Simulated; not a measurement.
# How settings change the result for AlP(100) slab, H on both faces (288 atoms), part 3 of 3

Aim: see how far forces and energy of AlP(100) slab, H on both faces (288 atoms) move when the settings change, and what each change costs. A setting counts as converged where the r.m.s. difference of forces stays under 1 % of the r.m.s. force.

Kohn-Sham DFT, PBE, PAW (set soft_2), plane waves.

The cell: 126 Al, 126 P and 36 H. Caps of real hydrogen don't mimic the fractional bonds of a polar compound. Beside vacuum, support functions can miss their usual error bounds without a warning. The Brillouin zone is sampled at Γ only, in a cell whose shortest periodic width is 12 Å.

So far. Step 7 (Cutoff 250 eV): Forces differ from the reference by 31 meV/Å r.m.s., 8.9 % of their size, far over a tolerance of 1 %; the energy by +122 meV/atom. The setting is coarser than the default on purpose. Step 8 (Isolated slab (cell lengthened by the program)): Forces differ from the reference by 20 meV/Å r.m.s., 5.7 % of their size; the energy by +1.2 meV/atom. It took 29 min and 38 cycles; the reference's time can't be set against it, since the two runs asked for unlike analyses.

## (9) Cutoff 300 eV

The basis is cut, and this run measures the price in accuracy. It goes from 420 to 300 eV.

File input.yaml:

```yaml
crystal:
  lattice:
    - [11.58877, 0.0, 0.0]
    - [0.0, 11.58877, 0.0]
    - [0.0, 0.0, 48.6073]
  atoms:
    [... the 288 atom lines of step 2 ...]
kpoints:
  mp_grid: { grid: [1, 1, 1] }
hamiltonian:
  xc: pbe
scf:
  occupations: { method: gaussian, width: 0.05 }
output:
  forces: true
  populations: true
  dos:
    method: { smearing: { sigma: 0.1 } }
    de: 0.1
    projected:
      site_lists:
        Al: [Al]
        H: [H]
        P: [P]
        hydrogen: [252, 253, 254, 255, 256, 257, 258, 259, 260, 261, 262, 263, 264, 265, 266, 267, 268, 269, 270, 271, 272, 273, 274, 275, 276, 277, 278, 279, 280, 281, 282, 283, 284, 285, 286, 287]
  eigenvalues: true
basis:
  ecutwfc: "300 eV"
```

Command:

```
> dft run input.yaml --threads 8 --pin off --max-ram 15872MiB --backend cpu --events-out ev --progress --plain --runs-dir out
```

Numbers of over 12 decimals in the logs are rounded to 6 here.

Log:

```text
[...]
Crystal: 288 atoms, lattice volume = 6527.940 Å³
Basis set: ecut = 300 eV, 77117 PW (Γ), exchange–correlation on 144×144×576 points (8 copies of the dense FFT grid, shifted against one another)
Bands: 810, of which v1, the nominal top of the filled ones, is band 522 counted from 1 (521 counted from 0)
Symmetry: 1 space group operations
[...]
k-points: 1
[...]
SCF iter   1: F=—  HF=-163621.854356 eV  |F-HF|=—  |Δ(HF+E_count)|=         —  Δρ=5.90e-3  dr2=1.18e2  ethr=1.77e-3  ⟨swp⟩=8.0  Hψ=4633  notcnv=0  defer=163
[...]
SCF iter  45: F=-163616.415519 eV  HF=-163616.415519 eV  |F-HF|=8.09e-9  |Δ(HF+E_count)|=  7.28e-10  Δρ=9.67e-7  dr2=9.62e-8  ethr=9.58e-12  ⟨swp⟩=21.0  Hψ=7334  notcnv=0
SCF 1 converged in 45 iterations: F = -163616.415519 eV  dr2 = 9.62e-8
[...]
SCF converged after 45 iterations
Free energy (F): -163616.415519 eV
[...]
Internal energy: -163616.297321 eV  (E = F + TS)
E sigma→0 (E₀):  -163616.356420 eV
Entropy (-TS):   -0.118198 eV (-0.410 meV/atom)
Fermi energy:    4.621946 eV
[...]
--- Forces (eV/Å), atoms counted from 1 ---
  atom   1  Al     0.43001204    -0.19892564     0.61409905
  atom   2  P      0.11979132    -0.05593441    -0.09063225
  atom   3  Al    -0.39673402    -0.30055544     0.29955357
  atom   4  P     -0.41408358    -0.04231524    -0.52642765
  atom   5  Al    -0.07357150     0.06984621     0.42892088
  atom   6  P      0.46747721     0.04114981    -0.40701291
  atom   7  Al    -0.04470480     0.10118139     0.05425279
  atom   8  P      0.21760176    -0.05538615    -0.11309364
  atom   9  Al     0.37015033     0.22814811     0.10322906
  atom  10  P     -0.26346971    -0.41584830    -0.16520650
  atom  11  Al    -0.37166117     0.03716984    -0.47759307
  atom  12  P     -0.72172007    -0.63888242    -0.17182270
  atom  13  Al     0.10122344    -0.08307445     0.21735133
  atom  14  P      0.70782290     0.11583072     0.22855872
[...]
atom 287  H      0.87268879    -0.00622973     0.97598273
  atom 288  H     -0.20934442    -0.00130802     0.37630013
  max |Σ_I F_I| component: 1.47e-4 eV/Å
--- Band table (eV) ---
[...]
--- Löwdin populations: 288 sites ---
  site symbol       q [e]
     0     Al      2.6548
     1      P      4.9537
     2     Al      2.6130
[...]
287      H      1.1011
  spilling = 0.008657 (of n_electrons = 1044.000000)
```

Run time: 4.3 min. Hardware: 8 threads of Arm Neoverse V1, shared host; peak memory 6.9 GiB.

Forces differ from the reference by 11 meV/Å r.m.s., 3.1 % of their size, over a tolerance of 1 %; the energy by +34 meV/atom. The setting is coarser than the default on purpose.

Runs without a result: support functions high (refused); support functions high (refused).

## (10) The ladder side by side

Each row is set against the plane-wave reference (Kohn-Sham DFT, PBE, PAW (set soft_2), plane waves; r.m.s. force component 0.345 eV/Å). Energies are set beside the reference only for runs with its functional, potentials and electron count. Times are for 8 threads of Arm Neoverse V1, shared host. The reference's time includes ELF and grids, which some other runs skip.

```
                                           run  Δ force, r.m.s. (meV/Å)  share of r.m.s. force (%)  Δ energy (meV/atom)  cycles     time  host memory (GiB)
                                     reference                        -                          -                    -      44    7 min                 11
                      support functions medium                    0.831                      0.241               -0.762      51   13 min                7.4
                             functional revPBE                     13.3                       3.85                    -      53  7.9 min                 11
                                 cutoff 250 eV                     30.7                       8.90                  122      45  3.4 min                5.5
isolated slab (cell lengthened by the program)                     19.6                       5.68                 1.15      38   29 min                 14
                                 cutoff 300 eV                     10.7                       3.09                 34.0      45  4.3 min                6.9
```

## (11) The reference in detail

With the settings judged, the reference run is read for its physics.

Length of the force by element:

```
element  coordination  atoms  mean length of the force (eV/Å)  spread   least  most
     Al           all    126                            0.502   0.232  0.0924  1.49
      H           all     36                            0.640   0.274   0.267  1.30
      P           all    126                            0.534   0.291   0.103  1.84
```

Löwdin charges by element (they lack the spilled electrons, 0.031 e an atom on average):

```
element  coordination  atoms  mean charge (e)  spread   least    most
     Al           all    126            0.411  0.0251   0.330   0.477
      H           all     36          -0.0497  0.0593  -0.128  0.0228
      P           all    126           -0.325   0.109  -0.377  0.0892
```

By region:

```
  region  atoms  mean length of the force (eV/Å)
    slab    252                            0.518
hydrogen     36                             0.64
```

States in the cell by windows of 1 eV, zero at the Fermi level; the larger projections on atomic orbitals stand beside the total:

```
from (eV)  to (eV)  total    P p  Al p  Al s   P s
      -16      -15    0.0    0.0   0.0   0.0   0.0
      -15      -14    9.4    0.1   0.8   0.7   5.0
      -14      -13   11.0    0.2   1.2   1.2   6.2
      -13      -12   35.7    1.0   7.6   8.1  18.7
      -12      -11  103.5    2.7  27.5  14.3  58.5
      -11      -10   91.9    1.2  26.4   5.6  58.2
      -10       -9   10.1    4.1   0.3   0.2   0.7
       -9       -8    3.8    1.7   0.1   0.3   0.2
       -8       -7   29.3   13.4   2.3   7.4   0.9
       -7       -6  122.8   63.1  13.3  32.2   3.8
       -6       -5  109.7   63.3  15.9  20.7   7.6
       -5       -4  118.3   72.5  31.8   6.8   3.6
       -4       -3  145.0   97.4  38.1   4.5   1.6
       -3       -2  171.5  125.9  39.6   2.3   1.2
       -2       -1   75.8   56.4  13.4   1.0   0.3
       -1        0    7.4    1.3   2.6   0.3   0.6
        0        1   56.7    8.1  20.6   6.4   7.3
        1        2  147.6   21.0  51.4  26.7  17.9
        2        3  144.0   22.5  46.9  24.7  13.5
```

The levels nearest the highest filled one (over half full), pooled over k-points and spins:

```
level less the highest filled one (eV)  occupation
                                 -1.29           2
                                 -1.25           2
                                 -1.21           2
                                 -1.18           2
                                -0.542           2
                                     0        1.48
                                0.0233       0.982
                                0.0287       0.861
                                0.0497       0.442
                                0.0741       0.145
                                0.0908       0.054
                                 0.104       0.021
```

Planar average of the electrostatic potential energy along the normal, with the Fermi level as zero, after a running mean with a triangular window 4 Å wide at its base:

```
height (Å)  potential energy (eV)
       0.0                   3.07
       1.4                   2.64
       2.8                   2.04
       4.2                  -0.45
       5.5                  -4.61
       6.9                  -5.46
       8.4                  -5.37
       9.7                  -4.88
      11.1                  -4.95
      12.4                  -4.63
      13.9                  -4.77
      15.3                  -4.39
      16.6                  -4.59
      18.0                  -4.33
      19.4                  -4.55
      20.8                  -4.25
      22.1                  -4.50
      23.5                  -4.17
      25.0                  -4.36
      26.3                  -4.06
      27.7                  -4.30
      29.0                  -4.02
      30.5                  -4.22
      31.9                  -3.92
      33.2                  -4.17
      34.6                  -3.89
      36.1                  -4.04
      37.4                  -3.75
      38.8                  -4.00
      40.1                  -3.78
      41.6                  -3.88
      42.9                  -1.52
      44.3                   2.04
      45.6                   3.77
      47.1                   3.54
      48.5                   3.11
```

ELF in the ca plane at fractional y = 0.000, with atoms of Al and P and H within 0.2 Å of it. It is the smooth field of the valence electrons, not physical close to the nuclei.

Ten even steps from '0' (0.0) to '9' (1.0), each cell a mean:
```
8413774100001588511675200000148898620000000000
7101775100001578300576300000025776310000000000
9755763000002589855664100000269999851000000000
9886420000111379987531000111159999962000000000
6642100000220014653100000121013787631000000000
3421000001220111432000000121020465320000000000
8764210000120137875320000121027998741000000000
9876641000012589986653100011279999962000000000
7414764100001578621576300000148898630000000000
6102775100001578400576300000025776410000000000
9756653000002589865664100000169999841000000000
9976420000111379987531000011159999962000000000
6642100000220003653100000121012787531000000000
3421000001220111432000000131020465421000000000
8864210000121147876420000121027999752000000000
9876641000012589986653100011279999962000000000
8414764100001578621675200000148898630000000000
6102774100001578400586300000025776410000000000
8745753000002588865664100000269999841000000000
9876420000111379986531000111159999962000000000
6642100001220014653100000121013787531000000000
3421000001220111432000000120020465421000000000
8864310000121147875320000121027999752000000000
9986641000012589987652000011279999972000000000
```
Columns run along c (16.0 Å, from fractional 0.67 to 1.00 of the cell), rows up along a (11.6 Å). Atoms in or near the plane, at fractional coordinates: P at (0.68, 0.27), Al at (0.77, 0.10), P at (0.79, 0.27), Al at (0.88, 0.10), P at (0.68, 0.60), Al at (0.77, 0.44), P at (0.79, 0.60), Al at (0.88, 0.43), P at (0.68, 0.93), Al at (0.77, 0.77), P at (0.79, 0.93), Al at (0.88, 0.77), H at (0.90, 0.99), H at (0.90, 0.21) and more.

Electrostatic potential energy in the ca plane at fractional y = 0.000, with atoms of Al and P and H within 0.2 Å of it. With pseudopotentials it is smooth inside the atoms' cores, unlike the true potential.

Ten even steps from '0' (-47 eV) to '9' (9 eV), each cell a mean:
```
4000589999999986100389999999999648999999999999
3000489999999985000289999999999889999999999999
7324799999999987423689999999989418999999999999
8888999999987677888999999998767659999999999999
6899999999976776799999999986676689999999999999
6899999999866886699999999986787689999999999999
7899999999976666789999999987666789999999999999
7656899999998888755799999998888438999999999999
4001699999999997100289999999999548999999999999
2000599999999996000179999999999879999999999999
6324799999999888523689999999989328999999999999
8888999999987667888999999998767669999999999999
6899999999975776799999999986676689999999999999
6899999999966886689999999986687689999999999999
7899999999986666789999999987666789999999999999
7657899999998888755799999998878538999999999999
4001699999999997100389999999999548999999999999
2000599999999996000179999999999879999999999999
6323799999999988423589999999989418999999999999
8888999999987667888999999998767679999999999999
6899999999976776799999999986676689999999999999
6899999999866886699999999986787689999999999999
7899999999986666889999999987666789999999999999
8667899999998888766899999998878438999999999999
```
Columns run along c (16.0 Å, from fractional 0.67 to 1.00 of the cell; values clipped at the 3rd and 97th percentile), rows up along a (11.6 Å). Atoms in or near the plane, at fractional coordinates: P at (0.68, 0.27), Al at (0.77, 0.10), P at (0.79, 0.27), Al at (0.88, 0.10), P at (0.68, 0.60), Al at (0.77, 0.44), P at (0.79, 0.60), Al at (0.88, 0.43), P at (0.68, 0.93), Al at (0.77, 0.77), P at (0.79, 0.93), Al at (0.88, 0.77), H at (0.90, 0.99), H at (0.90, 0.21) and more.

Mean Löwdin charges: Al +0.41, H -0.05, P -0.32 e (they miss 0.87 % of the electrons, so they add up to more than the cell's charge). Charges this small depend on the projection, at times even in sign. The potential slopes across the vacuum by 0.32 eV/Å: the slab bears a dipole, and with periodic images along the normal there is no flat vacuum level to read.

## (12) Local order

Bonds and neighbours are counted at the geometry of the runs.

Normalised to the volume that the atoms fill. Pair distribution functions g(r), in bins of 0.2 Å:

```
r (Å)  total  Al-Al   Al-P  Al-H    P-P   P-H    H-H
 1.20   0.23   0.00   0.00  0.00   0.00  0.00  14.45
 1.40   0.55   0.00   0.00  0.00   0.00  4.22   5.36
 1.60   0.55   0.00   0.00  3.47   0.00  0.00  11.20
 1.80   0.00   0.00   0.00  0.00   0.00  0.00   0.00
 2.00   0.00   0.00   0.00  0.00   0.00  0.00   0.00
 2.20   0.07   0.00   0.16  0.00   0.00  0.00   0.65
 2.40   4.57   0.00  11.75  0.00   0.00  0.00   4.94
 2.60   0.08   0.00   0.00  0.07   0.00  0.00   4.54
 2.80   0.24   0.00   0.00  1.09   0.00  1.08   0.00
 3.00   0.00   0.00   0.00  0.00   0.00  0.00   0.00
 3.20   0.37   0.00   0.00  1.75   0.00  1.63   0.00
 3.40   0.00   0.00   0.00  0.00   0.00  0.00   0.00
 3.60   0.00   0.00   0.00  0.00   0.00  0.00   0.00
 3.80   4.82  12.02   0.00  0.00  11.92  0.06  14.69
 4.00   0.85   1.19   0.00  1.09   1.28  1.65   4.98
 4.20   0.43   0.00   0.00  1.99   0.00  1.43   3.69
 4.40   0.58   0.00   1.48  0.00   0.00  0.00   1.18
 4.60   3.15   0.00   7.99  0.09   0.00  0.00   4.61
 4.80   0.16   0.00   0.00  0.69   0.00  0.75   0.00
 5.00   0.14   0.00   0.00  0.35   0.00  0.92   0.00
 5.20   0.17   0.00   0.00  0.95   0.00  0.42   1.14
 5.40   1.28   3.04   0.00  0.00   2.99  0.00   8.23
 5.60   0.12   0.26   0.00  0.00   0.31  0.00   0.88
 5.80   0.17   0.00   0.20  0.77   0.00  0.06   0.00
 6.00   2.08   0.00   5.16  0.25   0.00  0.67   0.00
 6.20   0.14   0.00   0.00  0.67   0.00  0.49   0.79
 6.40   0.28   0.00   0.00  0.82   0.00  1.45   2.18
 6.60   2.13   5.36   0.00  0.44   5.21  0.28   1.37
```

Bonds by pair of elements; cutoffs follow the first minimum of g(r), held within bounds set by covalent radii, and pairs that aren't listed don't count as bonded:

```
pair A-B  cutoff (Å)  bonds  mean length (Å)  spread (Å)  shortest (Å)  B about A  A about B
    Al-P        2.83    486             2.37       0.029          2.29       3.86       3.86
    Al-H        2.02     18             1.58       0.024          1.53      0.143        0.5
     P-H        1.73     18             1.43       0.032          1.37      0.143        0.5
```

How many atoms have how many bonded neighbours:

```
element  mean   1    4
     Al     4   0  126
      H     1  36    0
      P     4   0  126
```

First main peaks of g(r), for some of the pairs, lie near 3.86 Å (Al-Al), 2.36 Å (Al-P), 1.58 Å (Al-H), 3.86 Å (P-P) and 1.43 Å (P-H). Counting bonds as in the table, all Al atoms have 4, all H atoms have 1 and all P atoms have 4 bonded neighbours.

The surroundings of H283, one of the 36 H atoms, nearest first, numbered as they follow in the input and with coordinates relative to it.

```
 atom      x      y      z  distance (Å)  bonds  Löwdin charge (e)     Fx     Fy  Fz (eV/Å)
 H283   0.00   0.00   0.00          0.00      1              -0.09   0.11   0.02       0.34
 H260   1.25   0.04  -0.02          1.25      1              -0.10  -0.39  -0.01       0.51
Al223  -1.33   0.02  -0.92          1.62      4               0.46   0.27  -0.20      -0.84
 H284  -2.63   0.04   0.00          2.63      1              -0.10  -0.34   0.00       0.56
 Al55   2.54   0.00  -0.95          2.71      4               0.47   0.07   0.24      -0.85
 P224  -1.33  -1.91  -2.32          3.29      4              -0.37   0.14  -0.09       0.38
 P252  -1.33   1.95  -2.30          3.29      4              -0.38   0.17   0.05       0.27
 H259   3.82   0.02  -0.02          3.82      1              -0.11   0.38  -0.02       0.56
```

The column of bonds counts only the pairs Al-P within 2.83 Å, Al-H within 2.02 Å, P-H within 1.73 Å; other neighbours, such as metal atoms beside each other in a compound, aren't counted, and periodic images can show an atom twice.

## (13) Outcome

```json
{"free energy per atom": "-568.1466 eV/atom", "r.m.s. force component": "0.3446 eV/Å", "wall time of the 6 DFT runs": "64 min"}
```

In words: Tightening the reference moves its forces by 5.7 % with cutting off the images along the normal, so it isn't converged in the treatment of images. No finished run tests a higher cutoff or a denser k-mesh on its own, so convergence there is open, and in a cell without a clear gap sampling can be the largest error. Of the other numerical variants, support functions medium (0.24 %) stays within 1 % of the reference; cutoff 300 eV (3.1 %) and cutoff 250 eV (8.9 %) lie over 1 %. The change to functional revPBE moves the forces by 13 meV/Å r.m.s. (3.9 %). At 288 atoms the run with support functions medium takes roughly 1.8 times the time of plane waves (whose run also made extra analyses, so the like-for-like ratio is larger), in 51 SCF cycles against 44. Differences between support functions and plane waves include what basis error the plane-wave run still has.

In the run with isolated slab (cell lengthened by the program): the potential stands 4.50 eV above the Fermi level over the upper face and 1.67 eV under the lower one: the slab bears a dipole, and each value reads the work function of its face. In the reference run: 6 levels are partly filled by over 2 % (at Γ alone), and the list of levels jumps by 0.63 eV between -1.18 and -0.54 eV: the Fermi level sits among few, sparse states, as at a band edge, among defect levels or in a metal whose levels bunch into shells on a coarse mesh. Counting bonds as in the table, all Al atoms have 4, all H atoms have 1 and all P atoms have 4 bonded neighbours.

**Limits.** The geometry was built by rule, was displaced at random and isn't relaxed at this level: its force components are 0.34 eV/Å r.m.s. The slab bears a dipole and has periodic images along its normal, so a spurious field crosses the vacuum.

[Logs are printed without paths, hosts, clocks, repeated set-up lines and the standing remarks that a program may print on its own settings, such as how far it seeks lower states.]

[Hosts, paths, dates, database ids (printed as entryN), source tags and the programs' standing remarks are cut or masked in the printed files.]
